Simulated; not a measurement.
# How fast states decay through LuSbTe3, part 2 of 2

Wanted: the relaxed cell of LuSbTe3, its band edges and its decay constants. It is built by putting Sb for Bi in the LuBiTe3 structure of space group R3m, with the volume rescaled by atomic radii. The parent structure comes from the Materials Project.

LDA DFT, plane waves, PAW files (the session's first sound run).

So far, gap on path (eV): step 3 (band edges) 0.478.

The structure was built from a prototype and need not be the compound's stable phase.

## (4) Decaying states in the gap

This step: LDA DFT, plane waves, PAW files; complex bands by layer matching along the plane's normal.

The same crystal is laid in a cell whose first two vectors span the (001) plane (indices of the standard conventional cell, whose axes can be ordered otherwise than in the bulk input). At fixed energy and wavevector in the plane the solver finds all kz, real and complex. A few wavevectors are listed, (0, 0), (-0.5, -0.5) and (0.0208, 0.0156) in units of the plane's reciprocal vectors; the slowest state needn't be among them.

Input file input.yaml:

```yaml
crystal:
  lattice:
    - [4.189001903, 0.0, 0.0]
    - [2.094500952, 3.627782064, 0.0]
    - [2.094500952, -1.209260688, 9.994459149]
  atoms:
    - { symbol: Lu, position: [0.2028822838, 0.3985588581, 0.1956765743] }
    - { symbol: Sb, position: [0.8000725318, 0.5999637341, 0.7998912023] }
    - { symbol: Te, position: [0.9914638588, 0.0042680706, 0.0128042118] }
    - { symbol: Te, position: [0.576893803, 0.2115530985, 0.6346592955] }
    - { symbol: Te, position: [0.4286895224, 0.7856552388, 0.3569657164] }
kpoints:
  mp_grid: { grid: [6, 6, 6] }
scf:
  occupations: { method: fixed }
hamiltonian:
  xc: lda
output:
  eigenvalues: true
  transmission:
    leads: [[0, 0]]
    kpoints: [[0.0, 0.0], [-0.5, -0.5], [0.0208, 0.0156]]
    e_range: [-1.0, 1.48]
    de: 0.05
```

Run with:

```
$ dft run input.yaml --threads 2 --pin off --max-ram 4096MiB --backend cpu --events-out ev --progress --plain --runs-dir out
```

It took 13 s on 2 threads of AMD EPYC 9R45, shared host; peak memory 0.58 GiB; 20 s of CPU time.

This step gave:

```
gap on the k-mesh                                         : 0.4804 eV
level to which the leads are filled                       : 0.2402 eV from the Fermi level
decay constant at the filling level, zone centre          : 0.09999 Å⁻¹
decay constant at the filling level, slowest listed point : 0.1 Å⁻¹
```

K parallel (0, 0); values up to 1.5 1/Å, a degenerate pair printed once or twice; energies at which all values exceed this have no row. Table of Im kz of the slowest decaying states by energy, zero at the highest filled level on the SCF mesh:

```csv
energy (eV),decay 1 (Å⁻¹),decay 2 (Å⁻¹),decay 3 (Å⁻¹),decay 4 (Å⁻¹)
-1.000,0.0457,0.206,0.872,0.883
-0.900,0.0263,0.184,0.859,0.875
-0.750,0.124,0.839,0.862,-
-0.650,0.825,0.853,-,-
-0.500,0.805,0.840,-,-
-0.400,0.0746,0.791,0.830,-
-0.250,0.150,0.770,0.815,-
-0.150,0.173,0.756,0.805,-
0.000,0.00271,0.191,0.734,0.789
0.100,0.0698,0.196,0.720,0.778
0.200,0.0928,0.197,0.706,0.766
0.350,0.108,0.191,0.684,0.748
0.450,0.109,0.181,0.670,0.736
0.600,0.0907,0.154,0.633,0.663
0.700,0.0514,0.124,0.616,0.651
0.850,0.601,0.623,0.679,-
0.950,0.598,0.663,-,-
1.100,0.0449,0.0922,0.575,0.636
1.200,0.128,0.153,0.560,0.617
1.350,0.182,0.206,0.536,0.585
1.450,0.206,0.232,0.519,0.561
```

K parallel (0, 0). Re kz of states that move upwards against energy, zero at the highest filled level on the SCF mesh:

```csv
energy (eV),channel 1 (Å⁻¹),channel 2 (Å⁻¹),channel 3 (Å⁻¹)
-1.000,-,-,-
-0.900,-,-,-
-0.850,0.0173,-,-
-0.750,0.0542,-,-
-0.650,0.0400,0.0400,0.0808
-0.600,0.0934,0.110,0.110
-0.500,0.119,0.205,0.205
-0.400,0.144,-,-
-0.300,0.172,-,-
-0.250,0.186,-,-
-0.150,0.219,-,-
-0.050,0.261,-,-
0.000,-,-,-
0.100,-,-,-
0.200,-,-,-
0.250,-,-,-
0.350,-,-,-
0.450,-,-,-
0.500,-,-,-
0.600,-,-,-
0.700,-,-,-
0.750,-0.277,-,-
0.850,-0.259,-0.259,-0.200
0.950,-0.167,-0.167,-0.133
1.050,-0.0802,-0.0802,-
1.100,-,-,-
1.200,-,-,-
1.300,-,-,-
1.350,-,-,-
1.450,-,-,-
```

K parallel (-0.5, -0.5); values up to 1.5 1/Å, a degenerate pair printed once or twice; energies at which all values exceed this have no row. The Im kz of the slowest decaying states by energy, zero at the highest filled level on the SCF mesh:

```csv
energy (eV),decay 1 (Å⁻¹),decay 2 (Å⁻¹),decay 3 (Å⁻¹),decay 4 (Å⁻¹)
-1.000,0.173,0.232,0.526,-
-0.900,0.0605,0.201,0.232,0.509
-0.750,0.125,0.231,0.231,0.482
-0.650,0.154,0.228,0.246,0.462
-0.500,0.193,0.22,0.264,0.429
-0.400,0.216,0.273,0.403,-
-0.250,0.210,0.258,0.283,0.349
-0.150,0.200,0.287,0.300,-
0.000,0.182,0.291,0.292,-
0.100,0.167,0.284,0.293,1.50
0.200,0.148,0.276,0.293,1.49
0.350,0.107,0.260,0.291,1.47
0.450,0.054,0.247,0.288,1.46
0.600,0.221,0.281,1.44,1.46
0.700,0.193,0.275,1.43,1.45
0.850,0.127,0.192,0.262,1.42
0.950,0.106,0.226,0.251,1.41
1.100,0.0488,0.231,0.246,1.39
1.200,0.213,0.251,1.38,1.41
1.350,0.0329,0.0719,0.176,0.253
1.450,0.0665,0.0786,0.138,0.252
```

K parallel (0.0208, 0.0156); values up to 1.5 1/Å, a degenerate pair printed once or twice; energies at which all values exceed this have no row. The Im kz of the slowest decaying states by energy, zero at the highest filled level on the SCF mesh:

```csv
energy (eV),decay 1 (Å⁻¹),decay 2 (Å⁻¹),decay 3 (Å⁻¹),decay 4 (Å⁻¹)
-1.000,0.0360,0.195,0.203,0.876
-0.800,0.136,0.145,0.849,0.849
-0.600,0.822,0.822,0.850,0.851
-0.400,0.0813,0.0965,0.795,0.795
-0.200,0.161,0.164,0.767,0.767
0.000,0.183,0.191,0.738,0.738
0.200,0.102,0.186,0.196,0.709
0.400,0.119,0.175,0.186,0.680
0.600,0.0884,0.150,0.155,0.640
0.800,0.0724,0.103,0.607,0.637
1.000,0.592,0.592,0.656,0.656
1.200,0.129,0.134,0.134,0.560
1.400,0.201,0.201,0.206,0.527
```

K parallel (0.0208, 0.0156). Re kz of states that move upwards against energy, zero at the highest filled level on the SCF mesh:

```csv
energy (eV),channel 1 (Å⁻¹),channel 2 (Å⁻¹),channel 3 (Å⁻¹)
-1.000,-,-,-
-0.950,-,-,-
-0.850,0.0475,-,-
-0.800,0.0662,-,-
-0.750,0.0855,-,-
-0.650,0.0737,0.134,-
-0.600,0.0143,0.133,0.169
-0.550,0.0571,0.173,0.209
-0.450,0.103,0.306,-
-0.400,0.121,-,-
-0.350,0.138,-,-
-0.250,0.172,-,-
-0.200,0.190,-,-
-0.150,0.209,-,-
-0.050,0.256,-,-
0.000,0.304,-,-
0.050,-,-,-
0.150,-,-,-
0.200,-,-,-
0.250,-,-,-
0.300,-,-,-
0.400,-,-,-
0.450,-,-,-
0.500,-,-,-
0.600,-,-,-
0.650,-,-,-
0.700,-0.281,-,-
0.800,-0.197,-,-
0.850,-0.246,-0.166,-
0.900,-0.189,-0.136,-
1.000,-0.205,-0.108,-0.0681
1.050,-0.153,-0.0597,-0.0151
1.100,-,-,-
1.200,-,-,-
1.250,-,-,-
1.300,-,-,-
1.400,-,-,-
1.450,-,-,-
```

At the listed wavevectors the last open channel is at +0.00 eV and the next at +0.50 eV on the grid. At +0.25 eV, the grid energy nearest the filling level (the middle of the gap on the SCF mesh), the slowest state at the listed wavevectors decays with κ = 0.1 Å⁻¹, its amplitude falling by e over 10 Å. Through 1 nm of this crystal that state's transmission falls by exp(−2 × 0.1 Å⁻¹ × 10 Å) = 0.14.

## (5) Band edges at another level, cutoff 500 eV

This step: r2SCAN DFT, plane waves, PAW files.

The edges again with r2SCAN, at the same atoms. Against that run the cutoff is 500 eV against 420.

Input file input.yaml:

```yaml
crystal:
  lattice:
    - [2.0945009515, 1.2092606882, 9.994459149]
    - [-2.0945009515, 1.2092606882, 9.994459149]
    - [0.0, -2.4185213763, 9.994459149]
  atoms:
    - { symbol: Lu, position: [0.6014411419, 0.6014411419, 0.6014411419] }
    - { symbol: Sb, position: [0.4000362659, 0.4000362659, 0.4000362659] }
    - { symbol: Te, position: [0.9957319294, 0.9957319294, 0.9957319294] }
    - { symbol: Te, position: [0.7884469015, 0.7884469015, 0.7884469015] }
    - { symbol: Te, position: [0.2143447612, 0.2143447612, 0.2143447612] }
kpoints:
  mp_grid: { grid: [6, 6, 6] }
  band_path: { path: [VBM, CBM], npoints: 30 }
scf:
  occupations: { method: fixed }
hamiltonian:
  xc: r2scan
output:
  eigenvalues: true
```

It took 22 s on 2 threads; peak memory 0.85 GiB.

Numbers from this step:

```
free energy         : -42231.2530 eV
Fermi energy        : 10.74 eV
gap on the k-mesh   : 0.5999 eV
gap on path         : 0.5999 eV, by band count; negative where bands overlap
direct gap on path  : 0.7268 eV
edge places on path : 0, 0.8723 1/A along the path
```

Electronic bands along the path, in eV, zero at the Fermi level (highest filled level under fixed occupations); v1 is the highest filled band, c1 the lowest empty one:

```csv
point,v4,v3,v2,v1,c1,c2,c3,c4
VBM,-2.29,-0.68,-0.68,0.00,0.75,0.75,0.87,2.24
halfway,-2.11,-1.93,-1.50,-1.48,1.29,1.56,1.66,1.99
CBM,-2.51,-2.40,-1.51,-1.11,0.60,1.41,1.57,1.79
```

The searched edges give 0.600 eV, as on the mesh.

Between step 3 and this run (r2SCAN and cutoff 500 eV) the value for the gap on path moves from 0.478 eV to 0.600 eV.

## (6) Complex bands at another level, cutoff 500 eV

This step: r2SCAN DFT, plane waves, PAW files; complex bands by layer matching along the plane's normal.

The complex bands at that level, over its own gap, at (0, 0) and (-0.5, -0.5).

Input file input.yaml:

```yaml
crystal:
  lattice:
    - [4.189001903, 0.0, 0.0]
    - [2.094500952, 3.627782064, 0.0]
    - [2.094500952, -1.209260688, 9.994459149]
  atoms:
    - { symbol: Lu, position: [0.2028822838, 0.3985588581, 0.1956765743] }
    - { symbol: Sb, position: [0.8000725318, 0.5999637341, 0.7998912023] }
    - { symbol: Te, position: [0.9914638588, 0.0042680706, 0.0128042118] }
    - { symbol: Te, position: [0.576893803, 0.2115530985, 0.6346592955] }
    - { symbol: Te, position: [0.4286895224, 0.7856552388, 0.3569657164] }
kpoints:
  mp_grid: { grid: [6, 6, 6] }
scf:
  occupations: { method: fixed }
hamiltonian:
  xc: r2scan
output:
  eigenvalues: true
  transmission:
    leads: [[0, 0]]
    kpoints: [[0.0, 0.0], [-0.5, -0.5]]
    e_range: [-1.0, 1.6]
    de: 0.05
```

The job ended after 13 s (2 threads; peak memory 0.98 GiB; 26 s of CPU time).

This step gave:

```
level to which the leads are filled                       : 0.2999 eV from the Fermi level
decay constant at the filling level, zone centre          : 0.1137 Å⁻¹
decay constant at the filling level, slowest listed point : 0.1137 Å⁻¹
```

K parallel (0, 0); values up to 1.5 1/Å, a degenerate pair printed once or twice; energies at which all values exceed this have no row. The Im kz of the slowest decaying states by energy, zero at the highest filled level on the SCF mesh:

```csv
energy (eV),decay 1 (Å⁻¹),decay 2 (Å⁻¹),decay 3 (Å⁻¹),decay 4 (Å⁻¹)
-1.00,0.0313,0.128,0.894,0.903
-0.85,0.881,0.884,-,-
-0.75,0.871,0.873,-,-
-0.60,0.113,0.852,0.86,-
-0.50,0.154,0.839,0.851,-
-0.35,0.187,0.819,0.837,-
-0.20,0.204,0.798,0.823,-
-0.10,0.209,0.785,0.813,-
0.00,0.00251,0.211,0.771,0.803
0.05,0.0522,0.211,0.764,0.797
0.15,0.0868,0.208,0.750,0.787
0.30,0.114,0.196,0.729,0.770
0.45,0.125,0.174,0.708,0.753
0.55,0.125,0.151,0.694,0.741
0.70,0.0836,0.108,0.673,0.721
0.80,0.0765,0.641,0.676,0.708
0.95,0.613,0.663,0.687,-
1.10,0.119,0.592,0.641,0.664
1.20,0.105,0.162,0.585,0.621
1.35,0.184,0.202,0.582,0.621
1.45,0.216,0.221,0.568,0.602
1.60,0.243,0.250,0.547,0.570
```

K parallel (0, 0). Re kz of states that move upwards against energy, zero at the highest filled level on the SCF mesh:

```csv
energy (eV),channel 1 (Å⁻¹),channel 2 (Å⁻¹),channel 3 (Å⁻¹)
-1.00,-,-,-
-0.95,-,-,-
-0.85,0.0399,0.104,0.104
-0.80,0.0530,0.154,0.154
-0.70,0.0767,0.263,0.263
-0.65,0.0881,-,-
-0.60,0.0995,-,-
-0.50,0.123,-,-
-0.45,0.134,-,-
-0.35,0.159,-,-
-0.30,0.172,-,-
-0.25,0.186,-,-
-0.15,0.218,-,-
-0.10,0.237,-,-
0.00,-,-,-
0.05,-,-,-
0.10,-,-,-
0.20,-,-,-
0.25,-,-,-
0.35,-,-,-
0.40,-,-,-
0.50,-,-,-
0.55,-,-,-
0.60,-,-,-
0.70,-,-,-
0.75,-,-,-
0.85,-0.182,-0.182,-
0.90,-0.252,-0.142,-0.142
0.95,-0.210,-0.0980,-0.0980
1.05,-0.134,-,-
1.10,-0.0864,-,-
1.20,-,-,-
1.25,-,-,-
1.30,-,-,-
1.40,-,-,-
1.45,-,-,-
1.55,-,-,-
1.60,-,-,-
```

K parallel (-0.5, -0.5); values up to 1.5 1/Å, a degenerate pair printed once or twice; energies at which all values exceed this have no row. Im kz of the slowest decaying states against energy, zero at the highest filled level on the SCF mesh:

```csv
energy (eV),decay 1 (Å⁻¹),decay 2 (Å⁻¹),decay 3 (Å⁻¹),decay 4 (Å⁻¹)
-1.00,0.0955,0.234,0.245,0.553
-0.90,0.132,0.231,0.260,0.538
-0.80,0.162,0.225,0.272,0.522
-0.70,0.203,0.282,0.505,-
-0.60,0.211,0.290,0.487,-
-0.50,0.218,0.297,0.468,-
-0.40,0.224,0.302,0.447,-
-0.25,0.232,0.307,0.411,-
-0.15,0.239,0.309,0.381,-
-0.05,0.242,0.262,0.310,0.335
0.00,0.221,0.303,0.311,-
0.05,0.210,0.302,0.310,-
0.15,0.190,0.298,0.309,1.50
0.25,0.171,0.292,0.307,1.49
0.35,0.147,0.284,0.304,1.48
0.45,0.117,0.275,0.300,1.47
0.55,0.0698,0.264,0.294,1.46
0.65,0.251,0.287,1.45,1.46
0.75,0.235,0.279,1.45,1.45
0.85,0.216,0.270,1.44,1.44
1.00,0.101,0.170,0.251,1.42
1.10,0.128,0.180,0.236,1.42
1.20,0.0887,0.212,0.217,1.41
1.30,0.193,0.227,1.40,1.40
1.40,0.0431,0.160,0.234,1.39
1.50,0.0620,0.0839,0.108,0.237
1.60,0.0710,0.0979,0.238,1.36
```

At the listed wavevectors the last open channel is at -0.05 eV and the next at +0.60 eV on the grid. At +0.30 eV, the grid energy nearest the filling level (the middle of the gap on the SCF mesh), the slowest state at the listed wavevectors decays with κ = 0.114 Å⁻¹, its amplitude falling by e over 8.8 Å; the first such run, plane (001), gave 0.1000 Å⁻¹ over as many of its listed wavevectors.

## (7) What came out

| Item | Value |
| --- | --- |
| band gap | 0.478 eV |
| least decay constant at mid-gap, normal to (001) | 0.1 Å⁻¹ |
| least decay constant, r2SCAN | 0.114 Å⁻¹ |

With LDA, the slowest decay at the wavevectors tried is κ = 0.1 Å⁻¹, normal to (001). Through such a film the transmission near mid-gap falls as exp(−2κd), a factor of ten every 12 Å. A free electron under a barrier of half the gap would need a mass of 0.16 mₑ to decay at this rate. With r2SCAN the gap goes from 0.478 to 0.600 eV and the decay constant, over the first 2 listed wavevectors, from 0.1000 to 0.114 Å⁻¹. The compound is made up by substitution; its stability against other phases and against distortions of the cell's symmetry was not tested. A semilocal functional narrows gaps, while spin-orbit coupling, left out here, narrows them in compounds of heavy elements, so the error in κ can go either way.

[Logs are printed without paths, hosts, clocks, repeated set-up lines and the standing remarks that a program may print on its own settings, such as how far it seeks lower states.]

[Hosts, paths, dates, database ids (printed as entryN), source tags and the programs' standing remarks are cut or masked in the printed files.]

[New means built here by substitution; the compound itself may be known and measured.]
